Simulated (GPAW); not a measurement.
# Screening of a field by Cl-SnSn-Cl chair monolayer

Wanted: the out-of-plane polarisability of Cl-SnSn-Cl chair monolayer.

Calculated with GPAW 26.7.0; GPAW, PAW setups; layer in a repeated cell with vacuum, relaxation of atoms and in-plane cell, in the first sound run; inputs show where later runs differ.

Report form: the programs' logs are mostly left out.

## 1. Set-up

The cell holds 4 atoms: 2 Cl and 2 Sn. Its edges and angles: a = 4.587 Å, b = 4.587 Å, c = 19.747 Å, α = 90.0°, β = 90.0°, γ = 120.0°. Vacuum lies along c.

## 2. Relaxation

Forces are removed first; all later runs use this geometry.

The input, run.py:

```python
import json
import numpy as np
from ase import Atoms
from ase.filters import FrechetCellFilter
from ase.optimize import BFGS
from gpaw import GPAW, PW

slab = Atoms(
    ['Cl', 'Sn', 'Sn', 'Cl'],
    positions=[
        [2.29350, 1.32415, 7.00000],
        [2.29350, 1.32415, 9.41000],
        [-0.00000, 2.64831, 10.33667],
        [-0.00000, 2.64831, 12.74667]],
    cell=[[4.587, 0.0, 0.0], [-2.2935, 3.97246, 0.0], [0.0, 0.0, 19.7467]],
    pbc=[True, True, True])

slab.calc = GPAW(mode=PW(600), xc='PBE', kpts={'size': (9, 9, 1), 'gamma': True},
                 occupations={'name': 'fermi-dirac', 'width': 0.05}, nbands='200%',
                 convergence={'density': 1e-05}, maxiter=200,
                 symmetry={'tolerance': 1e-3}, txt='slab.txt')
result = {}
# The in-plane cell is free; stress needs a cell that repeats along all three vectors
path = []
opt = BFGS(FrechetCellFilter(slab, mask=[1, 1, 0, 0, 0, 1]), maxstep=0.2)
opt.attach(lambda: path.append((slab.get_potential_energy(), slab.positions.tolist(), slab.get_forces().tolist())))
result['relaxed'] = bool(opt.run(fmax=0.02, steps=45))
result['path'] = path
result['cell'] = slab.cell.tolist()
print('in-plane lattice', slab.cell.cellpar().round(4)[[0, 1, 5]])
energy = slab.get_potential_energy()
fermi = slab.calc.get_fermi_level()
v = slab.calc.get_electrostatic_potential().mean((0, 1)) - fermi
n = slab.calc.get_pseudo_density().mean((0, 1))
L = slab.cell[2, 2]
z = np.arange(len(v)) * L / len(v)
low, high = slab.positions[:, 2].min(), slab.positions[:, 2].max()
below, above = np.interp([low - 4.8, high + 4.8], z, v)
slopes = [np.interp(x, z, np.gradient(v, z)) for x in (low - 4.8, high + 4.8)]
eps = np.array([[slab.calc.get_eigenvalues(k, s) for k in range(len(slab.calc.get_ibz_k_points()))]
                for s in range(slab.calc.get_number_of_spins())]) - fermi
top, bottom = eps[eps < 0].max(), eps[eps > 0].min()
dipole = slab.get_dipole_moment()[2]
print(f'energy {energy:.4f} eV, Fermi level {fermi:.4f} eV, dipole {dipole:.5f} e A')
print(f'potential 4.8 A off the faces, from the Fermi level: lower {below:.4f} eV, upper {above:.4f} eV')
print(f'slope of the potential there: lower {slopes[0]:.5f}, upper {slopes[1]:.5f} eV/A')
print(f'nearest levels on the mesh: {top:.4f} and {bottom:.4f} eV')
print('magnetic moment', round(slab.get_magnetic_moment(), 3))
result.update(energy=energy, fermi=fermi, dipole=dipole, below=below, above=above, slopes=slopes, edges=[top, bottom],
              z=z.tolist(), v=v.tolist(), n=n.tolist(), positions=slab.positions.tolist(),
              forces=slab.get_forces(apply_constraint=False).tolist(), moments=slab.get_magnetic_moments().tolist())
json.dump(result, open('result.json', 'w'))
```

On the command line:

```sh
OMP_NUM_THREADS=1 OPENBLAS_NUM_THREADS=1 python run.py
```

The job ended after 22 min (1 thread of Arm Neoverse V1, shared host; peak memory 0.68 GiB).

This step gave:

- dipole along the normal: -4.01e-4 e·Å
- levels nearest the Fermi level on the mesh: -0.02563, 0.7287 eV from the Fermi level

Table of electrostatic potential energy of an electron (without an applied field's), less the Fermi level, planar mean by z:

| z (Å) | electrostatic potential energy of an electron (without an applied field's), less the Fermi level, planar mean (eV) |
| --- | --- |
| 0.0 | 6.40 |
| 0.5 | 6.40 |
| 1.0 | 6.40 |
| 1.5 | 6.40 |
| 2.0 | 6.40 |
| 2.5 | 6.39 |
| 3.0 | 6.39 |
| 3.5 | 6.39 |
| 4.0 | 6.39 |
| 4.5 | 6.39 |
| 5.0 | 6.38 |
| 5.5 | 6.33 |
| 6.0 | 6.03 |
| 6.5 | 4.28 |
| 7.0 | -2.13 |
| 7.5 | -0.00169 |
| 8.0 | 3.66 |
| 8.5 | 2.26 |
| 9.0 | -2.94 |
| 9.5 | -10.8 |
| 10.0 | -12.4 |
| 10.5 | -7.09 |
| 11.0 | 0.272 |
| 11.5 | 3.41 |
| 12.0 | 2.68 |
| 12.5 | -3.19 |
| 13.0 | 1.72 |
| 13.5 | 5.52 |
| 14.0 | 6.25 |
| 14.5 | 6.37 |
| 15.0 | 6.39 |
| 15.5 | 6.40 |
| 16.0 | 6.40 |
| 16.5 | 6.40 |
| 17.0 | 6.40 |
| 17.5 | 6.40 |
| 18.0 | 6.40 |
| 18.5 | 6.40 |
| 19.0 | 6.40 |
| 19.5 | 6.40 |

Pseudo valence density, planar mean against z:

z (Å), pseudo valence density, planar mean (e/Å³) and a bar:
```
      4.0      0.000 
      4.5      0.000 
      5.0      0.001 
      5.5      0.004 
      6.0      0.025 #
      6.5      0.125 #####
      7.0      0.220 ########
      7.5      0.217 ########
      8.0      0.107 ####
      8.5      0.078 ###
      9.0      0.238 #########
      9.5      0.804 #############################
     10.0      0.822 ##############################
     10.5      0.514 ###################
     11.0      0.121 ####
     11.5      0.077 ###
     12.0      0.166 ######
     12.5      0.216 ########
     13.0      0.199 #######
     13.5      0.060 ##
     14.0      0.011 
     14.5      0.002 
     15.0      0.000 
     15.5      0.000
```

The relaxation lowered the energy of the cell by 0.241 eV (energies extrapolated to zero smearing; the optimiser's log prints free energies). The largest force left on a free atom is 0.0055 eV/Å.

## 3. Plane waves, PBE

With the geometry fixed, the planar mean of the potential gives the vacuum level on each side.

This step: GPAW, PAW setups; slab in vacuum (GPAW 26.7.0).

The cell differs from the one that the last finished run ended in (c 19.747 → 19.418 Å).

run.py, as its differences from that of step 2:

```diff
@@ -3,4 +3,2 @@
 from ase import Atoms
-from ase.filters import FrechetCellFilter
-from ase.optimize import BFGS
 from gpaw import GPAW, PW
@@ -10,22 +8,15 @@
     positions=[
-        [2.29350, 1.32415, 7.00000],
-        [2.29350, 1.32415, 9.41000],
-        [-0.00000, 2.64831, 10.33667],
-        [-0.00000, 2.64831, 12.74667]],
-    cell=[[4.587, 0.0, 0.0], [-2.2935, 3.97246, 0.0], [0.0, 0.0, 19.7467]],
-    pbc=[True, True, True])
+        [2.45986, 1.42020, 7.00000],
+        [2.45986, 1.42020, 9.37320],
+        [0.00000, 2.84040, 10.04461],
+        [0.00000, 2.84040, 12.41781]],
+    cell=[[4.91972, -0.0, 0.0], [-2.45986, 4.2606, 0.0], [0.0, 0.0, 19.4178]],
+    pbc=[True, True, False])
 
-slab.calc = GPAW(mode=PW(600), xc='PBE', kpts={'size': (9, 9, 1), 'gamma': True},
+slab.calc = GPAW(mode=PW(400), xc='PBE', kpts={'size': (9, 9, 1), 'gamma': True},
                  occupations={'name': 'fermi-dirac', 'width': 0.05}, nbands='200%',
                  convergence={'density': 1e-05}, maxiter=200,
+                 poissonsolver={'dipolelayer': 'xy'},
                  symmetry={'tolerance': 1e-3}, txt='slab.txt')
 result = {}
-# The in-plane cell is free; stress needs a cell that repeats along all three vectors
-path = []
-opt = BFGS(FrechetCellFilter(slab, mask=[1, 1, 0, 0, 0, 1]), maxstep=0.2)
-opt.attach(lambda: path.append((slab.get_potential_energy(), slab.positions.tolist(), slab.get_forces().tolist())))
-result['relaxed'] = bool(opt.run(fmax=0.02, steps=45))
-result['path'] = path
-result['cell'] = slab.cell.tolist()
-print('in-plane lattice', slab.cell.cellpar().round(4)[[0, 1, 5]])
 energy = slab.get_potential_energy()
```

The job ended after 72 s (1 thread; peak memory 0.29 GiB).

Numbers from this step:

```yaml
dipole_along_the_normal: 2.23e-4 e·Å
levels_nearest_the_fermi_level_on_the_mesh: -0.02559, 0.7259 eV from the Fermi level
upper_work_function: 6.395 eV
lower_work_function: 6.396 eV
```

Table of electrostatic potential energy of an electron (without an applied field's), less the Fermi level, planar mean by z:

| z (Å) | electrostatic potential energy of an electron (without an applied field's), less the Fermi level, planar mean (eV) |
| --- | --- |
| 0.0 | 6.40 |
| 0.5 | 6.40 |
| 1.0 | 6.40 |
| 1.5 | 6.40 |
| 2.0 | 6.40 |
| 2.5 | 6.40 |
| 3.0 | 6.40 |
| 3.5 | 6.40 |
| 4.0 | 6.40 |
| 4.5 | 6.39 |
| 5.0 | 6.38 |
| 5.5 | 6.28 |
| 6.0 | 5.73 |
| 6.5 | 2.76 |
| 7.0 | -3.44 |
| 7.5 | 1.96 |
| 8.0 | 3.60 |
| 8.5 | 1.04 |
| 9.0 | -5.67 |
| 9.5 | -12.1 |
| 10.0 | -11.6 |
| 10.5 | -4.28 |
| 11.0 | 1.71 |
| 11.5 | 3.68 |
| 12.0 | 1.07 |
| 12.5 | -3.05 |
| 13.0 | 3.59 |
| 13.5 | 5.90 |
| 14.0 | 6.31 |
| 14.5 | 6.38 |
| 15.0 | 6.39 |
| 15.5 | 6.39 |
| 16.0 | 6.39 |
| 16.5 | 6.39 |
| 17.0 | 6.39 |
| 17.5 | 6.39 |
| 18.0 | 6.39 |
| 18.5 | 6.39 |
| 19.0 | 6.40 |

Pseudo valence density, planar mean against z:

| z (Å) | pseudo valence density, planar mean (e/Å³) |
| --- | --- |
| 0.00 | 0 |
| 0.43 | 0 |
| 1.08 | 0 |
| 1.51 | 0 |
| 2.16 | 0 |
| 2.59 | 1.0e-6 |
| 3.02 | 2.2e-6 |
| 3.67 | 1.2e-5 |
| 4.10 | 5.6e-5 |
| 4.75 | 5.4e-4 |
| 5.18 | 0.00246 |
| 5.61 | 0.0114 |
| 6.26 | 0.100 |
| 6.69 | 0.222 |
| 7.34 | 0.222 |
| 7.77 | 0.119 |
| 8.20 | 0.0717 |
| 8.85 | 0.244 |
| 9.28 | 0.766 |
| 9.92 | 0.842 |
| 10.36 | 0.483 |
| 11.00 | 0.0843 |
| 11.43 | 0.0838 |
| 11.87 | 0.175 |
| 12.51 | 0.217 |
| 12.95 | 0.169 |
| 13.59 | 0.0243 |
| 14.02 | 0.00526 |
| 14.46 | 0.00115 |
| 15.10 | 1.2e-4 |
| 15.53 | 2.9e-5 |
| 16.18 | 2.5e-6 |
| 16.61 | 0 |
| 17.04 | 0 |
| 17.69 | 0 |
| 18.12 | 0 |
| 18.77 | 0 |
| 19.20 | 0 |

The potential is flat to 5.6e-5 eV/Å where it is read, so the vacuum is wide enough.

## 4. In a field

A uniform field along the normal polarises the slab; the atoms stay fixed, so this is the electronic response alone.

run.py, as its differences from that of step 3:

```diff
@@ -4,2 +4,3 @@
 from gpaw import GPAW, PW
+from gpaw.external import ConstantElectricField
 
@@ -19,2 +20,3 @@
                  poissonsolver={'dipolelayer': 'xy'},
+                 external=ConstantElectricField(-0.2, [0, 0, 1]),
                  symmetry={'tolerance': 1e-3}, txt='slab.txt')
```

It took 4.1 min on 1 thread; peak memory 0.5 GiB.

This step gave:

- dipole along the normal: -0.1289 e·Å
- levels nearest the Fermi level on the mesh: -0.02564, 0.7254 eV from the Fermi level
- potential below the slab, the applied field's own ramp left out: 5.840 eV from the Fermi level
- potential above the slab, the applied field's own ramp left out: 6.952 eV from the Fermi level

The electrostatic potential energy of an electron (without an applied field's), less the Fermi level, planar mean by z:

| z (Å) | electrostatic potential energy of an electron (without an applied field's), less the Fermi level, planar mean (eV) |
| --- | --- |
| 0.0 | 6.40 |
| 0.5 | 5.84 |
| 1.0 | 5.84 |
| 1.5 | 5.84 |
| 2.0 | 5.84 |
| 2.5 | 5.84 |
| 3.0 | 5.84 |
| 3.5 | 5.84 |
| 4.0 | 5.84 |
| 4.5 | 5.84 |
| 5.0 | 5.82 |
| 5.5 | 5.73 |
| 6.0 | 5.20 |
| 6.5 | 2.27 |
| 7.0 | -3.87 |
| 7.5 | 1.60 |
| 8.0 | 3.32 |
| 8.5 | 0.833 |
| 9.0 | -5.80 |
| 9.5 | -12.2 |
| 10.0 | -11.5 |
| 10.5 | -4.13 |
| 11.0 | 1.93 |
| 11.5 | 3.97 |
| 12.0 | 1.43 |
| 12.5 | -2.62 |
| 13.0 | 4.09 |
| 13.5 | 6.44 |
| 14.0 | 6.86 |
| 14.5 | 6.94 |
| 15.0 | 6.95 |
| 15.5 | 6.95 |
| 16.0 | 6.95 |
| 16.5 | 6.95 |
| 17.0 | 6.95 |
| 17.5 | 6.95 |
| 18.0 | 6.95 |
| 18.5 | 6.95 |
| 19.0 | 6.94 |

Force by atom:

| atom | x (eV/Å) | y (eV/Å) | z (eV/Å) | size |
| --- | --- | --- | --- | --- |
| Cl1 | 0.000 | 0.000 | 0.095 | 0.095 |
| Sn2 | 0.000 | 0.000 | -0.102 | 0.102 |
| Sn3 | 0.000 | 0.000 | -0.090 | 0.090 |
| Cl4 | 0.000 | 0.000 | 0.097 | 0.097 |

The dipole is now -0.129 e Å, against 2.2e-4 in the run without a field.

## 5. Field on

run.py, as its differences from that of step 4:

```diff
@@ -20,3 +20,3 @@
                  poissonsolver={'dipolelayer': 'xy'},
-                 external=ConstantElectricField(-0.2, [0, 0, 1]),
+                 external=ConstantElectricField(-0.1, [0, 0, 1]),
                  symmetry={'tolerance': 1e-3}, txt='slab.txt')
```

Elapsed: 3.8 min, on 1 thread; peak memory 0.5 GiB.

This step gave:

| Property | Result |
| --- | --- |
| dipole along the normal | -0.06443 e·Å |
| levels nearest the Fermi level on the mesh | -0.02560, 0.7258 eV from the Fermi level |
| potential below the slab, the applied field's own ramp left out | 6.117 eV from the Fermi level |
| potential above the slab, the applied field's own ramp left out | 6.674 eV from the Fermi level |

The electrostatic potential energy of an electron (without an applied field's), less the Fermi level, planar mean by z:

| z (Å) | electrostatic potential energy of an electron (without an applied field's), less the Fermi level, planar mean (eV) |
| --- | --- |
| 0.0 | 6.40 |
| 0.5 | 6.12 |
| 1.0 | 6.12 |
| 1.5 | 6.12 |
| 2.0 | 6.12 |
| 2.5 | 6.12 |
| 3.0 | 6.12 |
| 3.5 | 6.12 |
| 4.0 | 6.12 |
| 4.5 | 6.11 |
| 5.0 | 6.10 |
| 5.5 | 6.01 |
| 6.0 | 5.46 |
| 6.5 | 2.51 |
| 7.0 | -3.65 |
| 7.5 | 1.78 |
| 8.0 | 3.46 |
| 8.5 | 0.937 |
| 9.0 | -5.74 |
| 9.5 | -12.2 |
| 10.0 | -11.5 |
| 10.5 | -4.20 |
| 11.0 | 1.82 |
| 11.5 | 3.82 |
| 12.0 | 1.25 |
| 12.5 | -2.84 |
| 13.0 | 3.84 |
| 13.5 | 6.17 |
| 14.0 | 6.58 |
| 14.5 | 6.66 |
| 15.0 | 6.67 |
| 15.5 | 6.67 |
| 16.0 | 6.67 |
| 16.5 | 6.67 |
| 17.0 | 6.67 |
| 17.5 | 6.67 |
| 18.0 | 6.67 |
| 18.5 | 6.67 |
| 19.0 | 6.67 |

Force by atom:

| atom | x (eV/Å) | y (eV/Å) | z (eV/Å) | size |
| --- | --- | --- | --- | --- |
| Cl1 | 0.0000 | 0.0000 | 0.0497 | 0.0497 |
| Sn2 | 0.0000 | 0.0000 | -0.0539 | 0.0539 |
| Sn3 | 0.0000 | 0.0000 | -0.0421 | 0.0421 |
| Cl4 | 0.0000 | 0.0000 | 0.0464 | 0.0464 |

The dipole is now -0.0644 e Å, against 2.2e-4 in the run without a field.

## 6. Field on

run.py, as its differences from that of step 5:

```diff
@@ -20,3 +20,3 @@
                  poissonsolver={'dipolelayer': 'xy'},
-                 external=ConstantElectricField(-0.1, [0, 0, 1]),
+                 external=ConstantElectricField(-0.05, [0, 0, 1]),
                  symmetry={'tolerance': 1e-3}, txt='slab.txt')
```

The job ended after 3.8 min (1 thread; peak memory 0.5 GiB).

## 7. Field on

run.py, as its differences from that of step 6:

```diff
@@ -20,3 +20,3 @@
                  poissonsolver={'dipolelayer': 'xy'},
-                 external=ConstantElectricField(-0.05, [0, 0, 1]),
+                 external=ConstantElectricField(0.05, [0, 0, 1]),
                  symmetry={'tolerance': 1e-3}, txt='slab.txt')
```

The job ended after 3.8 min (1 thread; peak memory 0.5 GiB).

The electrostatic potential energy of an electron (without an applied field's), less the Fermi level, planar mean by z:

| z (Å) | electrostatic potential energy of an electron (without an applied field's), less the Fermi level, planar mean (eV) |
| --- | --- |
| 0 | 6.40 |
| 1 | 6.53 |
| 2 | 6.53 |
| 3 | 6.53 |
| 4 | 6.53 |
| 5 | 6.51 |
| 6 | 5.86 |
| 7 | -3.33 |
| 8 | 3.67 |
| 9 | -5.63 |
| 10 | -11.6 |
| 11 | 1.66 |
| 12 | 0.978 |
| 13 | 3.47 |
| 14 | 6.17 |
| 15 | 6.25 |
| 16 | 6.26 |
| 17 | 6.26 |
| 18 | 6.26 |
| 19 | 6.26 |

## 8. In a field

run.py, as its differences from that of step 7:

```diff
@@ -20,3 +20,3 @@
                  poissonsolver={'dipolelayer': 'xy'},
-                 external=ConstantElectricField(0.05, [0, 0, 1]),
+                 external=ConstantElectricField(0.1, [0, 0, 1]),
                  symmetry={'tolerance': 1e-3}, txt='slab.txt')
```

Elapsed: 3.8 min, on 1 thread; peak memory 0.5 GiB.

The dipole is now 0.0644 e Å, against 2.2e-4 in the run without a field.

## 9. In a field

run.py, as its differences from that of step 8:

```diff
@@ -20,3 +20,3 @@
                  poissonsolver={'dipolelayer': 'xy'},
-                 external=ConstantElectricField(0.1, [0, 0, 1]),
+                 external=ConstantElectricField(0.2, [0, 0, 1]),
                  symmetry={'tolerance': 1e-3}, txt='slab.txt')
```

It took 4.1 min on 1 thread; peak memory 0.5 GiB.

(Continued in part 2 of 2.)

[Logs are printed without paths, hosts, clocks, repeated set-up lines and the standing remarks that a program may print on its own settings, such as how far it seeks lower states.]

[Hosts, paths, dates, database ids (printed as entryN), source tags and the programs' standing remarks are cut or masked in the printed files.]
